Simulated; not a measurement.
Records of electronic-structure calculations.

**VSe2 monolayer (2H): phonons and vibrational spectra**

The cell holds 3 atoms: 1 V and 2 Se. Its edges and angles: a = 3.340 Å, b = 3.340 Å, c = 30.460 Å, α = 90.0°, β = 90.0°, γ = 120.0°. Vacuum lies along c.

```
V Se
1.0
     3.33958    0.00000    0.00000
    -1.66979    2.89216    0.00000
     0.00000    0.00000   30.46000
V Se
1 2
Direct
  0.33333 0.66667 0.32830
  0.66667 0.33333 0.38078
  0.66667 0.33333 0.27582
```

| Property | Result |
| --- | --- |
| method | DFT PBE, scalar-relativistic, plane waves, PAW |
| program | unnamed code |
| settings of one run | cutoff 420 eV, 12×12×1 k-mesh, 6×6×1 q-mesh, Gaussian occupations, smearing width 0.01 eV, collinear spin, starting moments 1.02 0 0 μB |
| cost | 5 runs, 18 min in all on 8 threads of Arm Neoverse V1, shared host (the runs of this entry) |
| notes | The run is spin-polarised, with a total moment of 1.00 μB a cell (absolute 1.31). Values taken over the cell’s volume include its vacuum. The program’s warnings: eigensolver not converged, magnetic order settling ended and phonon interpolation lacks dipole term. The ferromagnetic order comes from parallel starting moments and need not be the ground state. In a sheet or slab the interpolated bending branch near Γ is rough, since the rotational sum rule isn’t imposed. A phonon run warned that its eigensolver left some bands unconverged in a pass. The starting cell was built on a prototype and not taken from a measurement. These are harmonic frequencies at zero temperature: anharmonic shifts, linewidths and thermal expansion are left out. |
| space group after relaxation (within 0.01 Å) | P-6m2 |
| area per atom | 3.22 Å² |
| gap on the k-mesh | 0.233 eV |
| highest optical mode at the zone centre (no LO-TO term) | 339 cm⁻¹ |
| lowest optical zone-centre mode | 118 cm⁻¹ |
| lowest mode on the q mesh (acoustic modes at Γ apart) | 28.4 cm⁻¹ |
| highest frequency on the path or at a solved wavevector | 339 cm⁻¹ |
| zero-point energy per atom | 34.2 meV |
| heat capacity at 300 K | 23.1 J/(mol atoms K) |
| vibrational entropy at 300 K | 32.2 J/(mol atoms K) |
| imaginary modes on the 6×6×1 q mesh | none |
| net magnetic moment of the cell as run | 1.000 μB |

The structure is a minimum as far as tested: no mode is imaginary at the 7 irreducible wavevectors of the 6×6×1 mesh, and the softest away from the acoustic zeros lies at 28 cm⁻¹. Without the field, the optical modes at Γ span 118 to 339 cm⁻¹.

[Logs are printed without paths, hosts, clocks, repeated set-up lines and the standing remarks that a program may print on its own settings, such as how far it seeks lower states.]

[Hosts, paths, dates, database ids (printed as entryN), source tags and the programs' standing remarks are cut or masked in the printed files.]
